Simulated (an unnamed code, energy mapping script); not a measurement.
# Spin model of TiI2 in the CdI2 structure from collinear orders, part 2 of 3

Aim: the exchange couplings of TiI2 in the CdI2 structure from the energies of a few collinear orders, and the ordering temperature that they give.

PBE with U on Ti d by linear response, ortho-atomic projectors; plane waves, U on orthogonalised atomic orbitals unless named otherwise, collinear spin, no spin–orbit coupling.

So far. Step 4 (Order 1: parallel, cell A of 6 atoms): The run ends ferromagnetic.

## Step 5: Order 2: compensated +−, cell A of 6 atoms

Level of this step: PBE with U = 4.21 eV on Ti d, ortho-atomic projectors (unnamed code).

This order reverses 4 of the 6 neighbours at 4.21 Å, 0 of the 2 neighbours at 6.68 Å and 4 of the 6 neighbours at 7.30 Å, counted for an average magnetic atom.

Contents of input.yaml:

```yaml
crystal:
  lattice:
    - [-4.214663936, 0.0, 0.0]
    - [0.0, 0.0, -6.684390875]
    - [0.0, -7.300012074, 0.0]
  atoms:
    - { symbol: Ti, position: [0.5, 0.0, 0.5], spin: 1.0 }
    - { symbol: Ti, position: [0.0, 0.0, 0.0], spin: -1.0 }
    - { symbol: I, position: [0.500000001, 0.752073381, 0.166666666] }
    - { symbol: I, position: [0.0, 0.752073381, 0.666666666] }
    - { symbol: I, position: [0.0, 0.247926619, 0.333333334] }
    - { symbol: I, position: [0.499999999, 0.247926619, 0.833333334] }
magnetization:
  spin_polarized: true
kpoints:
  mp_grid: { grid: [6, 4, 4] }
hamiltonian:
  xc: pbe
  hubbard:
    sites:
      - { species: Ti, l: d, u_eff: 4.21 }
      - { site: 0, l: d, u_eff: 4.21, starting_ns: [{ spin: up, occupation_matrix: ti1_major }, { spin: down, occupation_matrix: ti1_minor }] }
      - { site: 1, l: d, u_eff: 4.21, starting_ns: [{ spin: up, occupation_matrix: ti1_minor }, { spin: down, occupation_matrix: ti1_major }] }
    projectors: ortho-atomic
    occupation_matrices:
      ti1_major:
        matrix:
          - [0.036, 0.0, 0.0, 0.0, 0.0]
          - [0.0, 0.568, 0.0, 0.0, -0.422]
          - [0.0, 0.0, 0.568, -0.422, 0.0]
          - [0.0, 0.0, -0.422, 0.566, 0.0]
          - [0.0, -0.422, 0.0, 0.0, 0.566]
      ti1_minor:
        matrix:
          - [0.027, 0.0, 0.0, 0.0, 0.0]
          - [0.0, 0.083, 0.0, 0.0, 0.045]
          - [0.0, 0.0, 0.083, 0.045, 0.0]
          - [0.0, 0.0, 0.045, 0.057, 0.0]
          - [0.0, 0.045, 0.0, 0.0, 0.057]
scf:
  occupations: { method: fermi_dirac, width: 0.05 }
output:
  eigenvalues: true
```

Started as:

```
> dft run input.yaml --threads 4 --pin off --max-ram 8192MiB --backend cpu --events-out ev --progress --plain --runs-dir out
```

Numbers of over 12 decimals in the logs are rounded to 6 here.

The log of the run:

```text
[...]
Crystal: 6 atoms, lattice volume = 205.659 Å³
Basis set: ecut = 420 eV, 4009 PW (Γ)
Bands: 57, of which v1, the nominal top of the filled ones, is band 46 counted from 1 (45 counted from 0)
Symmetry: 4 space group operations
[...]
k-points: 40 of 96
[...]
Starting moments: Σ|m| = 2 μB on 2 of 6 sites
[...]
SCF iter   1: F=—  HF=-35053.890969 eV  |F-HF|=—  |Δ(HF+E_count)|=         —  Δρ=4.37e-2 (↑4.37e-2 ↓4.37e-2)  dr2=2.08e1  dr2_m=1.54e0  M=0.000 μB ∫|m|=4.290 μB  β_m=1.00  ethr=3.10e-3  ⟨swp⟩=9.1  Hψ=10400  notcnv=0
[...]
SCF iter  22: F=-35051.683492 eV  HF=-35051.683492 eV  |F-HF|=1.14e-7  |Δ(HF+E_count)|=   3.38e-7  Δρ=3.23e-6 (↑3.23e-6 ↓3.23e-6)  dr2=7.03e-8  dr2_m=6.27e-9  M=0.000 μB ∫|m|=4.199 μB  ethr=1.09e-10  ⟨swp⟩=13.2  Hψ=10731  notcnv=0
SCF 1 converged in 22 iterations: F = -35051.683492 eV  dr2 = 7.03e-8
[...]
SCF converged after 22 iterations
Magnetization: 0.0000 μB (46.0000 up, 46.0000 down)
Absolute magnetization: 4.1954 μB (∫|ρ↑−ρ↓|, with the PAW one-centre terms)
[...]
Per-site moments (μB) at R_I (Å): [(1.712484, 1.214430), (-1.712484, 1.214430), (0.0060302, 1.214430), (-0.0060302, 1.214430), (-0.0060302, 1.214430), (0.0060302, 1.214430)]
Free energy (F): -35051.683492 eV
[...]
Internal energy: -35051.683492 eV  (E = F + TS)
E sigma→0 (E₀):  -35051.683492 eV
Fermi energy:    7.877228 eV
[...]
--- Specified on-site occupations, and those of the state reported ---
  electrons in the specified blocks: 5.2220 specified, 5.2295 found
[...]
--- Band table (eV; the first three rows and the last of 80) ---
  k-point 0 ↑: bands = [... 42 lower, 5.7885, 5.7946, 5.8511, 6.0499, 9.5915, 10.1378, 10.1684, 10.2728, ... 7 higher]
  k-point 1 ↑: bands = [... 42 lower, 5.5472, 5.5700, 5.9653, 6.0246, 9.6711, 10.1534, 10.2803, 10.3134, ... 7 higher]
  k-point 2 ↑: bands = [... 42 lower, 5.4045, 5.6344, 5.7612, 6.0916, 9.7244, 10.2030, 10.2893, 10.3229, ... 7 higher]
  k-point 39 ↓: bands = [... 42 lower, 5.0148, 5.0192, 5.6107, 5.8940, 9.6875, 10.2889, 10.4031, 10.4916, ... 7 higher]
Occupation matrices written to <dir>
```

Elapsed: 19 s, on 4 threads of Arm Neoverse V1, shared host; peak memory 1.1 GiB; 73 s of CPU time.

Spin moment in the sphere by atom:

```
atom  spin moment in the sphere (μB)
 Ti1                            1.71
 Ti2                           -1.71
  I3                            0.01
  I4                           -0.01
  I5                           -0.01
  I6                            0.01
```

The run ends antiferromagnetic, 6.22 meV a magnetic atom below the parallel order of its cell.

## Step 6: Run 3 (parallel; cell B, 6 atoms)

A new cell needs its own zero of energy.

This run holds the same structure in another cell (b 6.684 → 7.300 Å, c 7.300 → 7.902 Å, α 90.0 → 117.5°, β 90.0 → 105.5°).

Contents of input.yaml:

```yaml
crystal:
  lattice:
    - [-4.214663936, 0.0, 0.0]
    - [0.0, 7.300012074, 0.0]
    - [2.107331968, -3.650006037, -6.684390875]
  atoms:
    - { symbol: Ti, position: [0.0, 0.0, 0.0], spin: 1.0 }
    - { symbol: Ti, position: [0.5, 0.5, 0.0], spin: 1.0 }
    - { symbol: I, position: [0.876036691, 0.209370024, 0.752073381] }
    - { symbol: I, position: [0.376036691, 0.709370024, 0.752073381] }
    - { symbol: I, position: [0.123963309, 0.790629976, 0.247926619] }
    - { symbol: I, position: [0.623963309, 0.290629976, 0.247926619] }
magnetization:
  spin_polarized: true
kpoints:
  mp_grid: { grid: [7, 4, 7] }
hamiltonian:
  xc: pbe
  hubbard:
    sites:
      - { species: Ti, l: d, u_eff: 4.21 }
      - { site: 0, l: d, u_eff: 4.21, starting_ns: [{ spin: up, occupation_matrix: ti1_major }, { spin: down, occupation_matrix: ti1_minor }] }
      - { site: 1, l: d, u_eff: 4.21, starting_ns: [{ spin: up, occupation_matrix: ti1_major }, { spin: down, occupation_matrix: ti1_minor }] }
    projectors: ortho-atomic
    occupation_matrices:
      ti1_major:
        matrix:
          - [0.036, 0.0, 0.0, 0.0, 0.0]
          - [0.0, 0.568, 0.0, 0.0, -0.422]
          - [0.0, 0.0, 0.568, -0.422, 0.0]
          - [0.0, 0.0, -0.422, 0.566, 0.0]
          - [0.0, -0.422, 0.0, 0.0, 0.566]
      ti1_minor:
        matrix:
          - [0.027, 0.0, 0.0, 0.0, 0.0]
          - [0.0, 0.083, 0.0, 0.0, 0.045]
          - [0.0, 0.0, 0.083, 0.045, 0.0]
          - [0.0, 0.0, 0.045, 0.057, 0.0]
          - [0.0, 0.045, 0.0, 0.0, 0.057]
scf:
  occupations: { method: fermi_dirac, width: 0.05 }
output:
  eigenvalues: true
```

The log of the run:

```text
[...]
Crystal: 6 atoms, lattice volume = 205.659 Å³
Basis set: ecut = 420 eV, 4033 PW (Γ)
Bands: 57, of which v1, the nominal top of the filled ones, is band 46 counted from 1 (45 counted from 0)
Symmetry: 8 space group operations
[...]
k-points: 60 of 196
[...]
Starting moments: Σ|m| = 2 μB on 2 of 6 sites
[...]
k-point 0 ↑: bands = [... 42 lower, 5.2591, 5.3185, 5.7883, 5.7883, 6.0600, 6.1172, 9.5383, 9.7622, ... 7 higher]
  k-point 1 ↑: bands = [... 42 lower, 5.2620, 5.3592, 5.7630, 5.7630, 5.7935, 6.1406, 9.5336, 9.7612, ... 7 higher]
  k-point 2 ↑: bands = [... 42 lower, 5.2709, 5.2709, 5.4206, 5.7029, 5.7029, 6.1903, 9.5236, 9.7674, ... 7 higher]
  k-point 59 ↓: bands = [... 42 lower, 5.0904, 5.1891, 10.0306, 10.1013, 10.7843, 10.7930, 11.0024, 11.0614, ... 7 higher]
Occupation matrices written to <dir>
[key lines of the parts left out:]
SCF converged after 14 iterations
Magnetization: 4.0000 μB (48.0000 up, 44.0000 down)
Free energy (F): -35051.671228 eV
Fermi energy:    7.906433 eV
```

The job ended after 41 s (4 threads; peak memory 1.4 GiB).

The run ends ferromagnetic. For each magnetic atom its energy differs from the parallel run of the first cell by -0.08 meV, an error that one common reference would have brought in.

## Step 7: Run 4 (compensated +−; cell B, 6 atoms)

This order reverses 4 of the 6 neighbours at 4.21 Å, 2 of the 2 neighbours at 6.68 Å and 4 of the 6 neighbours at 7.30 Å, counted for an average magnetic atom.

input.yaml: that of step 6 with these lines changed.

```diff
@@ -7,3 +7,3 @@
     - { symbol: Ti, position: [0.0, 0.0, 0.0], spin: 1.0 }
-    - { symbol: Ti, position: [0.5, 0.5, 0.0], spin: 1.0 }
+    - { symbol: Ti, position: [0.5, 0.5, 0.0], spin: -1.0 }
     - { symbol: I, position: [0.876036691, 0.209370024, 0.752073381] }
@@ -22,3 +22,3 @@
       - { site: 0, l: d, u_eff: 4.21, starting_ns: [{ spin: up, occupation_matrix: ti1_major }, { spin: down, occupation_matrix: ti1_minor }] }
-      - { site: 1, l: d, u_eff: 4.21, starting_ns: [{ spin: up, occupation_matrix: ti1_major }, { spin: down, occupation_matrix: ti1_minor }] }
+      - { site: 1, l: d, u_eff: 4.21, starting_ns: [{ spin: up, occupation_matrix: ti1_minor }, { spin: down, occupation_matrix: ti1_major }] }
     projectors: ortho-atomic
```

The log of the run:

```text
[...]
Crystal: 6 atoms, lattice volume = 205.659 Å³
Basis set: ecut = 420 eV, 4033 PW (Γ)
Bands: 57, of which v1, the nominal top of the filled ones, is band 46 counted from 1 (45 counted from 0)
Symmetry: 4 space group operations
[...]
k-points: 60 of 196
[...]
Starting moments: Σ|m| = 2 μB on 2 of 6 sites
[...]
k-point 0 ↑: bands = [... 42 lower, 5.7366, 5.7886, 5.7946, 6.0499, 9.6182, 10.1390, 10.1957, 10.3433, ... 7 higher]
  k-point 1 ↑: bands = [... 42 lower, 5.7535, 5.7690, 5.7694, 5.7918, 9.6125, 10.1675, 10.2250, 10.3396, ... 7 higher]
  k-point 2 ↑: bands = [... 42 lower, 5.3895, 5.7013, 5.7087, 5.8091, 9.5970, 10.1668, 10.2944, 10.2949, ... 7 higher]
  k-point 59 ↓: bands = [... 42 lower, 5.0069, 5.1449, 5.7111, 6.0069, 9.6806, 10.2385, 10.3212, 10.4290, ... 7 higher]
Occupation matrices written to <dir>
[key lines of the parts left out:]
SCF converged after 23 iterations
Magnetization: 0.0000 μB (46.0000 up, 46.0000 down)
Free energy (F): -35051.683635 eV
Fermi energy:    7.873526 eV
```

The job ended after 35 s (4 threads; peak memory 1.4 GiB).

The run ends antiferromagnetic, 6.20 meV a magnetic atom below the parallel order of its cell.

## Step 8: Order 5: parallel, cell C of 9 atoms

The parallel order again, as the reference for this cell.

Contents of input.yaml:

```yaml
crystal:
  lattice:
    - [0.0, 0.0, -6.684390875]
    - [0.0, 7.300012074, 0.0]
    - [6.321995904, -3.650006037, 0.0]
  atoms:
    - { symbol: Ti, position: [0.0, 0.0, 0.0], spin: 1.0 }
    - { symbol: Ti, position: [0.0, 0.333333333, 0.666666667], spin: 1.0 }
    - { symbol: Ti, position: [0.0, 0.666666667, 0.333333333], spin: 1.0 }
    - { symbol: I, position: [0.752073381, 0.333333333, 0.0] }
    - { symbol: I, position: [0.752073381, 0.666666667, 0.666666666] }
    - { symbol: I, position: [0.752073381, 0.0, 0.333333333] }
    - { symbol: I, position: [0.247926619, 0.333333333, 0.333333334] }
    - { symbol: I, position: [0.247926619, 0.666666667, 0.0] }
    - { symbol: I, position: [0.247926619, 0.0, 0.666666667] }
magnetization:
  spin_polarized: true
kpoints:
  mp_grid: { grid: [4, 4, 4] }
hamiltonian:
  xc: pbe
  hubbard:
    sites:
      - { species: Ti, l: d, u_eff: 4.21 }
      - { site: 0, l: d, u_eff: 4.21, starting_ns: [{ spin: up, occupation_matrix: ti1_major }, { spin: down, occupation_matrix: ti1_minor }] }
      - { site: 1, l: d, u_eff: 4.21, starting_ns: [{ spin: up, occupation_matrix: ti1_major }, { spin: down, occupation_matrix: ti1_minor }] }
      - { site: 2, l: d, u_eff: 4.21, starting_ns: [{ spin: up, occupation_matrix: ti1_major }, { spin: down, occupation_matrix: ti1_minor }] }
    projectors: ortho-atomic
    occupation_matrices:
      ti1_major:
        matrix:
          - [0.036, 0.0, 0.0, 0.0, 0.0]
          - [0.0, 0.568, 0.0, 0.0, -0.422]
          - [0.0, 0.0, 0.568, -0.422, 0.0]
          - [0.0, 0.0, -0.422, 0.566, 0.0]
          - [0.0, -0.422, 0.0, 0.0, 0.566]
      ti1_minor:
        matrix:
          - [0.027, 0.0, 0.0, 0.0, 0.0]
          - [0.0, 0.083, 0.0, 0.0, 0.045]
          - [0.0, 0.0, 0.083, 0.045, 0.0]
          - [0.0, 0.0, 0.045, 0.057, 0.0]
          - [0.0, 0.045, 0.0, 0.0, 0.057]
scf:
  occupations: { method: fermi_dirac, width: 0.05 }
output:
  eigenvalues: true
```

The log of the run:

```text
[...]
Crystal: 9 atoms, lattice volume = 308.489 Å³
Basis set: ecut = 420 eV, 6071 PW (Γ)
Bands: 85, of which v1, the nominal top of the filled ones, is band 69 counted from 1 (68 counted from 0)
Symmetry: 36 space group operations
[...]
k-points: 13 of 64
[...]
Starting moments: Σ|m| = 3 μB on 3 of 9 sites
[...]
k-point 0 ↑: bands = [... 65 lower, 5.7883, 5.7883, 6.0446, 6.0446, 6.0446, 6.0446, 6.0600, 9.5384, ... 12 higher]
  k-point 1 ↑: bands = [... 65 lower, 5.5210, 5.8339, 5.8505, 5.8662, 6.0313, 6.1084, 6.1306, 9.6748, ... 12 higher]
  k-point 2 ↑: bands = [... 65 lower, 5.4041, 5.4494, 5.5510, 5.5510, 6.1560, 6.1560, 6.2330, 9.7587, ... 12 higher]
  k-point 12 ↓: bands = [... 65 lower, 5.2475, 10.2730, 10.2730, 10.3369, 10.8132, 10.8836, 10.8836, 11.0193, ... 12 higher]
Occupation matrices written to <dir>
[key lines of the parts left out:]
SCF converged after 14 iterations
Magnetization: 6.0000 μB (72.0000 up, 66.0000 down)
Free energy (F): -52577.506814 eV
Fermi energy:    7.905000 eV
```

Run time: 18 s. Hardware: 4 threads; peak memory 1.2 GiB.

The run ends ferromagnetic. For each magnetic atom its energy differs from the parallel run of the first cell by -0.07 meV, an error that one common reference would have brought in.

## Step 9: Order 6: uncompensated ++−, cell C of 9 atoms

This order reverses 4 of the 6 neighbours at 4.21 Å, 0 of the 2 neighbours at 6.68 Å and 0 of the 6 neighbours at 7.30 Å, counted for an average magnetic atom.

input.yaml: that of step 8 with these lines changed.

```diff
@@ -8,3 +8,3 @@
     - { symbol: Ti, position: [0.0, 0.333333333, 0.666666667], spin: 1.0 }
-    - { symbol: Ti, position: [0.0, 0.666666667, 0.333333333], spin: 1.0 }
+    - { symbol: Ti, position: [0.0, 0.666666667, 0.333333333], spin: -1.0 }
     - { symbol: I, position: [0.752073381, 0.333333333, 0.0] }
@@ -26,3 +26,3 @@
       - { site: 1, l: d, u_eff: 4.21, starting_ns: [{ spin: up, occupation_matrix: ti1_major }, { spin: down, occupation_matrix: ti1_minor }] }
-      - { site: 2, l: d, u_eff: 4.21, starting_ns: [{ spin: up, occupation_matrix: ti1_major }, { spin: down, occupation_matrix: ti1_minor }] }
+      - { site: 2, l: d, u_eff: 4.21, starting_ns: [{ spin: up, occupation_matrix: ti1_minor }, { spin: down, occupation_matrix: ti1_major }] }
     projectors: ortho-atomic
```

The log of the run:

```text
[...]
Crystal: 9 atoms, lattice volume = 308.489 Å³
Basis set: ecut = 420 eV, 6071 PW (Γ)
Bands: 85, of which v1, the nominal top of the filled ones, is band 69 counted from 1 (68 counted from 0)
Symmetry: 12 space group operations
[...]
k-points: 13 of 64
[...]
Starting moments: Σ|m| = 3 μB on 3 of 9 sites
[...]
k-point 0 ↑: bands = [... 65 lower, 5.7908, 5.7908, 6.0535, 6.0549, 6.0549, 9.6251, 9.6329, 10.1079, ... 12 higher]
  k-point 1 ↑: bands = [... 65 lower, 5.6185, 5.8506, 5.8763, 6.0426, 6.1312, 9.6948, 9.7248, 10.0548, ... 12 higher]
  k-point 2 ↑: bands = [... 65 lower, 5.4697, 5.5183, 5.5493, 6.1624, 6.2119, 9.6787, 9.7667, 10.0618, ... 12 higher]
  k-point 12 ↓: bands = [... 65 lower, 5.1304, 5.7805, 5.8795, 9.7201, 10.1473, 10.2455, 10.5032, 10.5223, ... 12 higher]
Occupation matrices written to <dir>
[key lines of the parts left out:]
SCF converged after 14 iterations
Magnetization: 2.0000 μB (70.0000 up, 68.0000 down)
Free energy (F): -52577.522697 eV
Fermi energy:    7.900284 eV
```

Elapsed: 19 s, on 4 threads; peak memory 1.2 GiB; 73 s of CPU time.

The run ends ferrimagnetic, 5.29 meV a magnetic atom below the parallel order of its cell.

## Step 10: Order 7: parallel, cell D of 6 atoms

The parallel order again, as the reference for this cell.

Contents of input.yaml:

```yaml
crystal:
  lattice:
    - [4.214663936, 0.0, 0.0]
    - [-2.107331968, 3.650006037, 0.0]
    - [0.0, 0.0, 13.36878175]
  atoms:
    - { symbol: Ti, position: [0.0, 0.0, 0.0], spin: 1.0 }
    - { symbol: Ti, position: [0.0, 0.0, 0.5], spin: 1.0 }
    - { symbol: I, position: [0.333333333, 0.666666667, 0.12396331] }
    - { symbol: I, position: [0.333333333, 0.666666667, 0.62396331] }
    - { symbol: I, position: [0.666666667, 0.333333333, 0.37603669] }
    - { symbol: I, position: [0.666666667, 0.333333333, 0.87603669] }
magnetization:
  spin_polarized: true
kpoints:
  mp_grid: { grid: [7, 7, 2] }
hamiltonian:
  xc: pbe
  hubbard:
    sites:
      - { species: Ti, l: d, u_eff: 4.21 }
      - { site: 0, l: d, u_eff: 4.21, starting_ns: [{ spin: up, occupation_matrix: ti1_major }, { spin: down, occupation_matrix: ti1_minor }] }
      - { site: 1, l: d, u_eff: 4.21, starting_ns: [{ spin: up, occupation_matrix: ti1_major }, { spin: down, occupation_matrix: ti1_minor }] }
    projectors: ortho-atomic
    occupation_matrices:
      ti1_major:
        matrix:
          - [0.036, 0.0, 0.0, 0.0, 0.0]
          - [0.0, 0.568, 0.0, 0.0, -0.422]
          - [0.0, 0.0, 0.568, -0.422, 0.0]
          - [0.0, 0.0, -0.422, 0.566, 0.0]
          - [0.0, -0.422, 0.0, 0.0, 0.566]
      ti1_minor:
        matrix:
          - [0.027, 0.0, 0.0, 0.0, 0.0]
          - [0.0, 0.083, 0.0, 0.0, 0.045]
          - [0.0, 0.0, 0.083, 0.045, 0.0]
          - [0.0, 0.0, 0.045, 0.057, 0.0]
          - [0.0, 0.045, 0.0, 0.0, 0.057]
scf:
  occupations: { method: fermi_dirac, width: 0.05 }
output:
  eigenvalues: true
```

The log of the run:

```text
[...]
Crystal: 6 atoms, lattice volume = 205.659 Å³
Basis set: ecut = 420 eV, 4023 PW (Γ)
Bands: 57, of which v1, the nominal top of the filled ones, is band 46 counted from 1 (45 counted from 0)
Symmetry: 24 space group operations
[...]
k-points: 16 of 98
[...]
Starting moments: Σ|m| = 2 μB on 2 of 6 sites
[...]
k-point 0 ↑: bands = [... 42 lower, 5.2838, 5.6415, 5.6415, 5.7883, 5.7883, 6.0600, 9.5152, 9.5384, ... 7 higher]
  k-point 1 ↑: bands = [... 42 lower, 5.3517, 5.3517, 5.7193, 5.7193, 5.7193, 5.7193, 9.5261, 9.5261, ... 7 higher]
  k-point 2 ↑: bands = [... 42 lower, 5.0631, 5.5021, 5.6164, 5.8661, 5.9383, 5.9517, 9.6727, 9.7401, ... 7 higher]
  k-point 15 ↓: bands = [... 42 lower, 5.0449, 5.0449, 10.5316, 10.5316, 10.8777, 10.8777, 11.2109, 11.2109, ... 7 higher]
Occupation matrices written to <dir>
[key lines of the parts left out:]
SCF converged after 15 iterations
Magnetization: 4.0000 μB (48.0000 up, 44.0000 down)
Free energy (F): -35051.671140 eV
Fermi energy:    7.905528 eV
```

Wall time 10 s (4 threads); peak memory 0.85 GiB; 39 s of CPU time.

The run ends ferromagnetic. For each magnetic atom its energy differs from the parallel run of the first cell by -0.04 meV, an error that one common reference would have brought in.

## Step 11: Compensated +− start in cell D (6 atoms)

This order reverses 0 of the 6 neighbours at 4.21 Å, 2 of the 2 neighbours at 6.68 Å and 0 of the 6 neighbours at 7.30 Å, counted for an average magnetic atom.

input.yaml: that of step 10 with these lines changed.

```diff
@@ -7,3 +7,3 @@
     - { symbol: Ti, position: [0.0, 0.0, 0.0], spin: 1.0 }
-    - { symbol: Ti, position: [0.0, 0.0, 0.5], spin: 1.0 }
+    - { symbol: Ti, position: [0.0, 0.0, 0.5], spin: -1.0 }
     - { symbol: I, position: [0.333333333, 0.666666667, 0.12396331] }
@@ -22,3 +22,3 @@
       - { site: 0, l: d, u_eff: 4.21, starting_ns: [{ spin: up, occupation_matrix: ti1_major }, { spin: down, occupation_matrix: ti1_minor }] }
-      - { site: 1, l: d, u_eff: 4.21, starting_ns: [{ spin: up, occupation_matrix: ti1_major }, { spin: down, occupation_matrix: ti1_minor }] }
+      - { site: 1, l: d, u_eff: 4.21, starting_ns: [{ spin: up, occupation_matrix: ti1_minor }, { spin: down, occupation_matrix: ti1_major }] }
     projectors: ortho-atomic
```

The log of the run:

```text
[...]
Crystal: 6 atoms, lattice volume = 205.659 Å³
Basis set: ecut = 420 eV, 4023 PW (Γ)
Bands: 57, of which v1, the nominal top of the filled ones, is band 46 counted from 1 (45 counted from 0)
Symmetry: 12 space group operations
[...]
k-points: 16 of 98
[...]
Starting moments: Σ|m| = 2 μB on 2 of 6 sites
[...]
k-point 0 ↑: bands = [... 42 lower, 5.6421, 5.7908, 5.7908, 6.0499, 9.5263, 10.2290, 10.3712, 10.3712, ... 7 higher]
  k-point 1 ↑: bands = [... 42 lower, 5.7200, 5.7200, 5.7227, 5.7227, 9.5262, 10.2423, 10.3812, 10.3812, ... 7 higher]
  k-point 2 ↑: bands = [... 42 lower, 5.5597, 5.5673, 5.9091, 5.9358, 9.7077, 10.1398, 10.3233, 10.4003, ... 7 higher]
  k-point 15 ↓: bands = [... 42 lower, 4.9319, 5.0039, 5.9579, 6.0360, 9.7161, 10.1283, 10.3499, 10.5716, ... 7 higher]
Occupation matrices written to <dir>
[key lines of the parts left out:]
SCF converged after 14 iterations
Magnetization: 0.0000 μB (46.0000 up, 46.0000 down)
Free energy (F): -35051.671161 eV
Fermi energy:    7.900556 eV
```

The job ended after 4.7 s (4 threads; peak memory 0.79 GiB).

The run ends antiferromagnetic, 0.01 meV a magnetic atom below the parallel order of its cell.

(Part 2 of 3 ends here.)

[Logs and program files are shortened in this print: banners, set-up blocks, solver, clock and traceback lines can be left out without a mark of their own.]

[Logs are printed without paths, hosts, clocks, repeated set-up lines and the standing remarks that a program may print on its own settings, such as how far it seeks lower states.]

[Hosts, paths, dates, database ids (printed as entryN), source tags and the programs' standing remarks are cut or masked in the printed files.]

[Where a cell is said to come from a database of computed structures, the database is the Materials Project.]
